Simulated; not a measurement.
**Simulated STM of Pt(111)-(2x1)-Pb surface alloy**

Wanted: filled- and empty-state images of Pt(111)-(2x1)-Pb surface alloy.

Method: plane-wave DFT, PBE-D3(BJ), built-in PAW, in the first sound run; inputs show where later runs differ.

### Step 1. The structure

The cell holds 8 atoms: 7 Pt and 1 Pb. Its edges and angles: a = 5.544 Å, b = 2.772 Å, c = 24.250 Å, α = 90.0°, β = 90.0°, γ = 60.0°. Vacuum lies along c.

### Step 2. Relaxation

The structure is relaxed first, because levels and dipoles at a surface follow the positions of the outer atoms.

input.yaml

```yaml
crystal:
  lattice:
    - [5.5437171645, 0.0, 0.0]
    - [1.3859292911, 2.4004999479, 0.0]
    - [0.0, 0.0, 24.2496391657]
  atoms:
    - { symbol: Pt, position: [0.0, 0.0, 0.3505206796] }
    - { symbol: Pt, position: [0.5, 0.0, 0.3505206796] }
    - { symbol: Pt, position: [0.16666667, 0.33333333, 0.4438504417] }
    - { symbol: Pt, position: [0.66666667, 0.33333333, 0.4438504417] }
    - { symbol: Pt, position: [0.33333333, 0.66666667, 0.5371802039] }
    - { symbol: Pt, position: [0.83333333, 0.66666667, 0.5371802039] }
    - { symbol: Pt, position: [0.0, 0.0, 0.630509966] }
    - { symbol: Pb, position: [0.5, 0.0, 0.6494793204] }
kpoints:
  mp_grid: { grid: [6, 11, 1] }
hamiltonian:
  xc: pbe
  dispersion: d3bj
scf:
  occupations: { method: fermi_dirac, width: 0.1 }
  convergence: { dr2_threshold: 1.0e-08 }
efield:
  axis: 3
  dipole_correction: true
  ramp_position: 0.97
  ramp_width: 0.06
relax:
  f_tol: 0.015
  max_steps: 90
  constraints: [{ sites: [0, 1, 2, 3] }]
output:
  write_potential: true
  write_density: true
  volumetric_format: npy
```

Command:

```bash
$ dft run input.yaml --threads 4 --pin off --max-ram 6144MiB --backend cpu --events-out ev --progress --plain --runs-dir out
```

Numbers of over 12 decimals in the logs are rounded to 6 here.

The program printed:

```text
Warning: crystal.symmetry: narrowed to the stabiliser of the k-point mesh — unitary ops 2 → 1; excluded 1 operation that carries a point of the 6×11×1 mesh (shift [0, 0, 0]) off the mesh (the run samples exactly the mesh kpoints.mp_grid names, as under crystal.symmetry.detect: false, and its converged state has the mesh's symmetry, not the crystal's; ε∞, the Born charges and the force constants of a linear response (`dielectric:` by the response, `phonons.method: dfpt`) are averaged over those of the crystal's operations that the state keeps within a tolerance, where `mesh_tensors`, `unaveraged_element` or `gamma_mean_max_change_ev_ang2` stands beside them; [rest of the remark cut]
Engine: dft, aarch64-unknown-linux-gnu
Pseudopotentials: kind: paw
Pseudopotential: Pt, paw, valence charge 18, recommended cutoff 420 eV (normal), Pt.paw
Pseudopotential: Pb, paw, valence charge 14, recommended cutoff 420 eV (normal), Pb.paw
Functional definition: PBE
  parameter kappa = 0.804
  parameter beta = 0.066725
  exchange = pbe_x(kappa = kappa, mu = beta*pi^2/3)
  correlation = pbe_c(beta = beta)
Crystal: 8 atoms, lattice volume = 322.707 Å³
Basis set: ecut = 420 eV, 6341 PW (Γ), exchange–correlation on 80×40×360 points (8 copies of the dense FFT grid, shifted against one another)
Bands: 84, of which v1, the nominal top of the filled ones, is band 70 counted from 1 (69 counted from 0)
Symmetry: 1 space group operations
k-points: 34 of 66 (time reversal used)
Non-local potential: Pt, projectors of the file, l = 0: 3, l = 1: 2, l = 2: 2, l = 3: 1
Non-local potential: Pb, projectors of the file, l = 0: 2, l = 1: 2, l = 2: 2, l = 3: 2
PAW form: soft (Blöchl's): semilocal exchange-correlation on the pseudo side does not see the compensation charge
PAW one-centre angular grid: Pt, 590 points (default); XC on 64 Gauss nodes
PAW one-centre angular grid: Pb, 590 points (default); XC on 64 Gauss nodes
Initial density: superposition of atomic densities (neutral atoms: chi_scale 0, normalization atom), corrected by the library's trained network
Initial wavefunctions: pseudopotential atomic-orbital guess
Functional: x = pbe(κ = 0.804, μ = 0.219515), c = pbe(β = 0.066725)
SCF iter   1: F=—  HF=-99570.206916 eV  |F-HF|=—  |Δ(HF+E_count)|=         —  Δρ=7.14e-3  dr2=1.78e0  ethr=1.77e-3  p=0.096 e·Å  D=5.39e-2 V/Å  ΔV_dip=-1.31 eV  dr2_dipole=5.46e-1  V_vac-E_F(+/−)=3.93/5.23 eV  ⟨swp⟩=8.2  Hψ=13004  notcnv=0  defer=68
efield: sawtooth ramp at fractional position 0.9700 (set: `efield.ramp_position`, or a place that a band, a saddle search or an elastic batch's reference lends), width 0.0600; the density the first Hamiltonian is built on has a dipole p = 0.096 e·Å; the dipole correction subtracts the counter field D = 5.39e-2 V/Å, which shifts the + side's vacuum level by -1.31 eV against the − side's; the planar-averaged density in the ramp window peaks in size at 1.3e-5 e/Å³
preconditioner: auto → LDOS  [metal: Δε(μ)=0.005 eV  Ē_g=8.910 eV  σ=0.100 eV  W_gap=0.01  n_scr=58 (ndim 8)  ℏωp=18.9 eV  f_vac=0.559  D(μ)=10.77/eV (n_scr^D=66)  β→1.0]
SCF iter   2: F=—  HF=-99570.184220 eV  |F-HF|=—  |Δ(HF+E_count)|=   2.27e-2  Δρ=3.15e-3  dr2=1.33e-1  ethr=1.27e-3  p=0.126 e·Å  D=7.08e-2 V/Å  ΔV_dip=-1.72 eV  dr2_dipole=3.15e-2  V_vac-E_F(+/−)=3.92/5.64 eV  ⟨swp⟩=1.8  Hψ=3390  notcnv=0  defer=111
SCF iter   3: F=—  HF=-99570.183757 eV  |F-HF|=—  |Δ(HF+E_count)|=   4.62e-4  Δρ=1.80e-3  dr2=5.71e-2  ethr=9.52e-5  p=0.131 e·Å  D=7.35e-2 V/Å  ΔV_dip=-1.78 eV  dr2_dipole=4.83e-3  V_vac-E_F(+/−)=3.83/5.62 eV  ⟨swp⟩=2.0  Hψ=4233  notcnv=0  defer=115
SCF iter   4: F=—  HF=-99570.177715 eV  |F-HF|=—  |Δ(HF+E_count)|=   6.04e-3  Δρ=5.76e-4  dr2=2.49e-3  ethr=4.08e-5  p=0.133 e·Å  D=7.46e-2 V/Å  ΔV_dip=-1.81 eV  dr2_dipole=5.77e-6  V_vac-E_F(+/−)=3.88/5.69 eV  ⟨swp⟩=2.0  Hψ=4142  notcnv=0  defer=115
SCF iter   5: F=—  HF=-99570.177507 eV  |F-HF|=—  |Δ(HF+E_count)|=   2.08e-4  Δρ=2.59e-4  dr2=6.73e-4  ethr=1.78e-6  p=0.132 e·Å  D=7.42e-2 V/Å  ΔV_dip=-1.80 eV  dr2_dipole=3.10e-9  V_vac-E_F(+/−)=3.88/5.68 eV  ⟨swp⟩=3.0  Hψ=4992  notcnv=0  defer=115
SCF iter   6: F=—  HF=-99570.177470 eV  |F-HF|=—  |Δ(HF+E_count)|=   3.74e-5  Δρ=1.25e-4  dr2=2.13e-4  ethr=4.81e-7  p=0.132 e·Å  D=7.41e-2 V/Å  ΔV_dip=-1.80 eV  dr2_dipole=8.13e-8  V_vac-E_F(+/−)=3.88/5.67 eV  ⟨swp⟩=2.1  Hψ=3592  notcnv=0  defer=115
SCF iter   7: F=—  HF=-99570.177463 eV  |F-HF|=—  |Δ(HF+E_count)|=   6.46e-6  Δρ=5.88e-5  dr2=3.34e-5  ethr=1.52e-7  p=0.132 e·Å  D=7.40e-2 V/Å  ΔV_dip=-1.79 eV  dr2_dipole=2.16e-7  V_vac-E_F(+/−)=3.88/5.67 eV  ⟨swp⟩=1.2  Hψ=2736  notcnv=0  defer=115
SCF iter   8: F=—  HF=-99570.177470 eV  |F-HF|=—  |Δ(HF+E_count)|=   6.51e-6  Δρ=2.08e-5  dr2=3.64e-6  ethr=2.39e-8  p=0.132 e·Å  D=7.40e-2 V/Å  ΔV_dip=-1.79 eV  dr2_dipole=4.44e-9  V_vac-E_F(+/−)=3.88/5.67 eV  ⟨swp⟩=2.1  Hψ=3659  notcnv=0  defer=115
SCF iter   9: F=—  HF=-99570.177512 eV  |F-HF|=—  |Δ(HF+E_count)|=   4.17e-5  Δρ=5.35e-6  dr2=2.36e-7  ethr=2.60e-9  p=0.132 e·Å  D=7.40e-2 V/Å  ΔV_dip=-1.79 eV  dr2_dipole=1.61e-8  V_vac-E_F(+/−)=3.88/5.67 eV  ⟨swp⟩=2.1  Hψ=4089  notcnv=0  defer=112
SCF iter  10: F=—  HF=-99570.177512 eV  |F-HF|=—  |Δ(HF+E_count)|=   2.37e-7  Δρ=2.19e-6  dr2=3.73e-8  ethr=1.69e-10  p=0.132 e·Å  D=7.40e-2 V/Å  ΔV_dip=-1.79 eV  dr2_dipole=7.77e-10  V_vac-E_F(+/−)=3.88/5.67 eV  ⟨swp⟩=2.3  Hψ=4437  notcnv=0  defer=112
SCF iter  11: F=-99570.177512 eV  HF=-99570.177512 eV  |F-HF|=2.13e-8  |Δ(HF+E_count)|=   6.27e-8  Δρ=8.47e-7  dr2=4.63e-9  ethr=7.14e-12  p=0.132 e·Å  D=7.40e-2 V/Å  ΔV_dip=-1.79 eV  dr2_dipole=2.86e-15  V_vac-E_F(+/−)=3.88/5.67 eV  ⟨swp⟩=10.8  Hψ=20969  notcnv=0
SCF 1 converged in 11 iterations: F = -99570.177512 eV  dr2 = 4.63e-9
  greatest PAW one-centre occupation: 1.000 electrons in one spin orbital (limit 2), on the Pt atom at site 3 (counted from 0), in its partial waves of l = 0
relax step   1: F+E_penalty+E_count = -99570.17751186 eV  Δ(F+E_penalty+E_count) = +0.000e0 eV  max|allowed force component| = 3.706e-1 eV/Å  Δτ_max = 0.0000 Å  (11 SCF iters, accepted)
Initial density: handed on by an earlier stage of this run
Initial wavefunctions: those handed on with the density
iter 1 solved again at ethr=4.68e-5 eV; its pass at ethr=3.10e-3 eV (dr2=6.56e-2 eV) is discarded
SCF iter   1: F=—  HF=-99570.261360 eV  |F-HF|=—  |Δ(HF+E_count)|=         —  Δρ=4.80e-3  dr2=6.12e-2  ethr=4.68e-5  p=0.132 e·Å  D=7.40e-2 V/Å  ΔV_dip=-1.79 eV  dr2_dipole=3.71e-3  V_vac-E_F(+/−)=3.88/5.67 eV  ⟨swp⟩=2.0  Hψ=12602  notcnv=0  defer=95
[...]
SCF iter  11: F=-99570.274642 eV  HF=-99570.274642 eV  |F-HF|=2.59e-9  |Δ(HF+E_count)|=   2.44e-8  Δρ=8.01e-7  dr2=4.84e-9  ethr=7.14e-12  p=0.150 e·Å  D=8.40e-2 V/Å  ΔV_dip=-2.04 eV  dr2_dipole=3.79e-10  V_vac-E_F(+/−)=3.65/5.69 eV  ⟨swp⟩=9.9  Hψ=19351  notcnv=0
SCF 3 converged in 11 iterations: F = -99570.274642 eV  dr2 = 4.84e-9
relax step   3: F+E_penalty+E_count = -99570.27464181 eV  Δ(F+E_penalty+E_count) = -2.155e-2 eV  max|allowed force component| = 1.079e-1 eV/Å  Δτ_max = 0.1948 Å  (11 SCF iters, accepted)
[...]
relax step   4: F+E_penalty+E_count = -99570.27700390 eV  Δ(F+E_penalty+E_count) = -2.362e-3 eV  max|allowed force component| = 3.432e-2 eV/Å  Δτ_max = 0.0423 Å  (9 SCF iters, accepted)
[...]
relax step   5: F+E_penalty+E_count = -99570.27818323 eV  Δ(F+E_penalty+E_count) = -1.179e-3 eV  max|allowed force component| = 1.526e-2 eV/Å  Δτ_max = 0.0458 Å  (9 SCF iters, accepted)
SCF iter   1: F=—  HF=-99570.279201 eV  |F-HF|=—  |Δ(HF+E_count)|=         —  Δρ=1.51e-3  dr2=3.75e-3  ethr=2.62e-5  p=0.148 e·Å  D=8.32e-2 V/Å  ΔV_dip=-2.02 eV  dr2_dipole=1.04e-4  V_vac-E_F(+/−)=3.67/5.69 eV  ⟨swp⟩=4.9  Hψ=7698  notcnv=0  defer=127
efield: sawtooth ramp at fractional position 0.9700 (set: `efield.ramp_position`, or a place that a band, a saddle search or an elastic batch's reference lends), width 0.0600; the density the first Hamiltonian is built on has a dipole p = 0.148 e·Å; the dipole correction subtracts the counter field D = 8.32e-2 V/Å, which shifts the + side's vacuum level by -2.02 eV against the − side's; the planar-averaged density in the ramp window peaks in size at 1.8e-6 e/Å³
preconditioner: auto → LDOS  [metal: Δε(μ)=0.013 eV  Ē_g=8.815 eV  σ=0.100 eV  W_gap=0.03  n_scr=58 (ndim 8)  ℏωp=18.9 eV  f_vac=0.551  D(μ)=10.98/eV (n_scr^D=66)  β→1.0]
SCF iter   2: F=—  HF=-99570.278836 eV  |F-HF|=—  |Δ(HF+E_count)|=   3.65e-4  Δρ=5.52e-4  dr2=1.48e-3  ethr=2.68e-6  p=0.148 e·Å  D=8.31e-2 V/Å  ΔV_dip=-2.01 eV  dr2_dipole=1.33e-4  V_vac-E_F(+/−)=3.68/5.69 eV  ⟨swp⟩=2.1  Hψ=5191  notcnv=0  defer=127
SCF iter   3: F=—  HF=-99570.278445 eV  |F-HF|=—  |Δ(HF+E_count)|=   3.90e-4  Δρ=1.59e-4  dr2=1.82e-4  ethr=1.05e-6  p=0.148 e·Å  D=8.30e-2 V/Å  ΔV_dip=-2.01 eV  dr2_dipole=8.75e-6  V_vac-E_F(+/−)=3.68/5.69 eV  ⟨swp⟩=2.7  Hψ=4807  notcnv=0  defer=127
SCF iter   4: F=—  HF=-99570.278406 eV  |F-HF|=—  |Δ(HF+E_count)|=   3.91e-5  Δρ=5.76e-5  dr2=2.73e-5  ethr=1.30e-7  p=0.148 e·Å  D=8.30e-2 V/Å  ΔV_dip=-2.01 eV  dr2_dipole=1.63e-6  V_vac-E_F(+/−)=3.68/5.69 eV  ⟨swp⟩=2.9  Hψ=5382  notcnv=0  defer=127
SCF iter   5: F=—  HF=-99570.278395 eV  |F-HF|=—  |Δ(HF+E_count)|=   1.11e-5  Δρ=2.41e-5  dr2=4.05e-6  ethr=1.95e-8  p=0.148 e·Å  D=8.29e-2 V/Å  ΔV_dip=-2.01 eV  dr2_dipole=1.85e-7  V_vac-E_F(+/−)=3.68/5.69 eV  ⟨swp⟩=2.1  Hψ=4240  notcnv=0  defer=127
SCF iter   6: F=—  HF=-99570.278440 eV  |F-HF|=—  |Δ(HF+E_count)|=   4.48e-5  Δρ=1.18e-5  dr2=1.14e-6  ethr=2.89e-9  p=0.148 e·Å  D=8.29e-2 V/Å  ΔV_dip=-2.01 eV  dr2_dipole=1.56e-8  V_vac-E_F(+/−)=3.68/5.69 eV  ⟨swp⟩=2.0  Hψ=4095  notcnv=0  defer=127
SCF iter   7: F=—  HF=-99570.278440 eV  |F-HF|=—  |Δ(HF+E_count)|=   1.32e-7  Δρ=6.23e-6  dr2=2.85e-7  ethr=8.11e-10  p=0.148 e·Å  D=8.29e-2 V/Å  ΔV_dip=-2.01 eV  dr2_dipole=1.64e-9  V_vac-E_F(+/−)=3.68/5.69 eV  ⟨swp⟩=2.0  Hψ=4067  notcnv=0  defer=127
SCF iter   8: F=—  HF=-99570.278440 eV  |F-HF|=—  |Δ(HF+E_count)|=   1.21e-7  Δρ=1.60e-6  dr2=2.17e-8  ethr=2.03e-10  p=0.148 e·Å  D=8.29e-2 V/Å  ΔV_dip=-2.01 eV  dr2_dipole=3.40e-10  V_vac-E_F(+/−)=3.68/5.69 eV  ⟨swp⟩=2.1  Hψ=3758  notcnv=0  defer=127
SCF iter   9: F=-99570.278440 eV  HF=-99570.278440 eV  |F-HF|=6.23e-9  |Δ(HF+E_count)|=   1.60e-8  Δρ=6.00e-7  dr2=2.18e-9  ethr=7.14e-12  p=0.148 e·Å  D=8.29e-2 V/Å  ΔV_dip=-2.01 eV  dr2_dipole=3.44e-12  V_vac-E_F(+/−)=3.68/5.69 eV  ⟨swp⟩=10.2  Hψ=20161  notcnv=0
SCF 6 converged in 9 iterations: F = -99570.278440 eV  dr2 = 2.18e-9
relax step   6: F+E_penalty+E_count = -99570.27844034 eV  Δ(F+E_penalty+E_count) = -2.571e-4 eV  max|allowed force component| = 6.645e-3 eV/Å  Δτ_max = 0.0387 Å  (9 SCF iters, accepted)
NSCF: frozen V_eff on 34 k-points
the band table was solved once a step of the walk had ended and its energy, with any forces and stress, was formed, with the checks that follow a solve (15556 applications of the Hamiltonian). They found nothing against the state; the energy, forces and stress were not computed again (output.eigenvalues in the input reference)
WARN: The output density's exchange-correlation potential varies sharply where the density is thin. Do not read a vacuum level from v_tot or v_xc, or from such a field of the output density. On a cell that repeats whose density bears no net charge and no dipole along the vacuum's axis use v_es (v_loc + v_h of the components); under efield.dipole_correction with no amplitude use v_es + v_field, which holds any externa [...]
SCF converged after 9 iterations
Free energy (F): -99570.278440 eV
Harris-Foulkes:  -99570.278440 eV  (|F-HF|=6.23e-9)
Internal energy: -99569.924592 eV  (E = F + TS)
E sigma→0 (E₀):  -99570.101516 eV
Entropy (-TS):   -0.353848 eV (-44.231 meV/atom)
Fermi energy:    5.883689 eV
Dipole field:    D = 0.082947 V/Å  (p = 0.147927 e·Å, saw-weighted, corrected)
Work function:   Φ+ = 3.6780 eV   Φ− = 5.6895 eV
Levels:          The Fermi level and band energies are counted from a zero that moves with the ramp; work functions are not
--- Per-component energies (eV) ---
  E_band       = -3181.198767
  E_kinetic    = 4755.465348
  E_local      = -221060.478709  (includes V_loc(G=0)·N_el)
  E_nonlocal   = 1751.109065
  E_hartree    = 107989.777635
  E_xc         = -2051.678492
  E_vxc        = -2250.205708  (∫ρ·V_xc dr)
  E_paw        = -76586.855699  (= ΣΔE_a)
  E_vpaw       = -2359.532163  (= ΣTr[D̂ρ^β])
  E_aug_tail   = 0.001432  (compensation charges beyond the density's cutoff)
  E_efield     = 0.006135  (sawtooth field / dipole correction)
  E_vefield    = 2.882760  (∫n·V_field dr)
  E_ewald      = 85637.249053
  E_disp       = -4.520361  (pairwise vdW)
  E_smearing   = -0.353848  (= −TS)
  E_closure    = -0.000000  (closes the sum)
  Σ components = -99570.278440   (vs F -99570.278440, Δ=0.00e0)
--- Forces (eV/Å), atoms counted from 1 ---
  atom   1  Pt    -0.01499150     0.00538447    -0.37831855
  atom   2  Pt    -0.00490414     0.00262752    -0.29153076
  atom   3  Pt     0.13735215    -0.07862833     0.31097761
  atom   4  Pt    -0.11616313     0.06996638     0.35380959
  atom   5  Pt     0.00081982    -0.00013714    -0.00529733
  atom   6  Pt    -0.00147259     0.00043148     0.00382397
  atom   7  Pt    -0.00536100     0.00266605     0.00664547
  atom   8  Pb     0.00471856    -0.00230947    -0.00010608
  max |Σ_I F_I| component: 3.93e-6 eV/Å
--- Band table (eV; the first three rows and the last of 34) ---
  k-point 0: bands = [... 66 lower, 5.6829, 5.7152, 5.8611, 5.8642, 6.0592, 6.0676, 6.2272, 6.4969, ... 10 higher]
  k-point 1: bands = [... 66 lower, 5.2580, 5.4146, 5.6004, 5.6746, 5.7712, 6.0919, 6.2810, 6.9519, ... 10 higher]
  k-point 2: bands = [... 66 lower, 4.8665, 4.9966, 5.3791, 5.7578, 5.9766, 6.1625, 6.3404, 7.8135, ... 10 higher]
  k-point 33: bands = [... 66 lower, 5.6648, 5.9794, 6.0580, 6.2902, 7.1120, 7.4745, 8.5345, 8.8966, ... 10 higher]
--- Relaxed structure (6 steps of the walk, 6 accepted, 0 SCFs on fresh bases) ---
  F+E_penalty+E_count = -99570.27844034 eV   max|allowed force component| = 6.645e-3 eV/Å
  atoms:
    - { symbol: Pt, position: [0.0, 0.0, 0.350521] }
    - { symbol: Pt, position: [0.5, 0, 0.350521] }
    - { symbol: Pt, position: [0.166667, 0.333333, 0.443850] }
    - { symbol: Pt, position: [0.666667, 0.333333, 0.443850] }
    - { symbol: Pt, position: [0.336770, 0.663143, 0.541380] }
    - { symbol: Pt, position: [0.828274, 0.672522, 0.535913] }
    - { symbol: Pt, position: [-0.034671, 0.036484, 0.627677] }
    - { symbol: Pb, position: [0.466700, 0.034461, 0.663293] }
```

It took 2.7 min on 4 threads of Arm Neoverse V1, shared host; peak memory 1.3 GiB; 11 min of CPU time.

Step by step:

```
step  energy less that of the first step (eV)  largest force component (eV/Å)
   1                                   0.0000                          0.3706
   2                                  -0.0756                          0.2567
   3                                  -0.0971                          0.1079
   4                                  -0.0995                          0.0343
   5                                  -0.1007                          0.0153
   6                                  -0.1009                          0.0066
```

The atoms that moved most (Å):

```
atom      dx      dy      dz  length
 Pb8  -0.137   0.083   0.335   0.371
 Pt7  -0.142   0.088  -0.069   0.180
 Pt5   0.014  -0.008   0.102   0.103
 Pt6  -0.020   0.014  -0.031   0.039
```

The relaxed structure:

```cif
data_structure
_symmetry_space_group_name_H-M 'P 1'
_symmetry_Int_Tables_number 1
_cell_length_a 5.5437
_cell_length_b 2.7719
_cell_length_c 24.2496
_cell_angle_alpha 90.000
_cell_angle_beta 90.000
_cell_angle_gamma 60.000
_cell_volume 322.71
loop_
_atom_site_label
_atom_site_type_symbol
_atom_site_fract_x
_atom_site_fract_y
_atom_site_fract_z
_atom_site_occupancy
Pt1 Pt 0.00000 0.00000 0.35052 1
Pt2 Pt 0.50000 0.00000 0.35052 1
Pt3 Pt 0.16667 0.33333 0.44385 1
Pt4 Pt 0.66667 0.33333 0.44385 1
Pt5 Pt 0.33677 0.66314 0.54138 1
Pt6 Pt 0.82827 0.67252 0.53591 1
Pt7 Pt 0.96533 0.03648 0.62768 1
Pb8 Pb 0.46670 0.03446 0.66329 1
```

This step gave:

```
energy at zero smearing        : -99570.1015 eV
work function, upper face      : 3.678 eV
work function, lower face      : 5.689 eV
dipole along the normal        : 0.1479 e·Å
step between the vacuum levels : -2.011 eV
```

The relaxation took 6 steps and lowered the energy by 0.10 eV; the largest force on the free atoms ends at 0.0066 eV/Å.

The work function of the upper face is 3.68 eV.

(Continued in part 2 of 3.)

[Logs are printed without paths, hosts, clocks, repeated set-up lines and the standing remarks that a program may print on its own settings, such as how far it seeks lower states.]

[Hosts, paths, dates, database ids (printed as entryN), source tags and the programs' standing remarks are cut or masked in the printed files.]
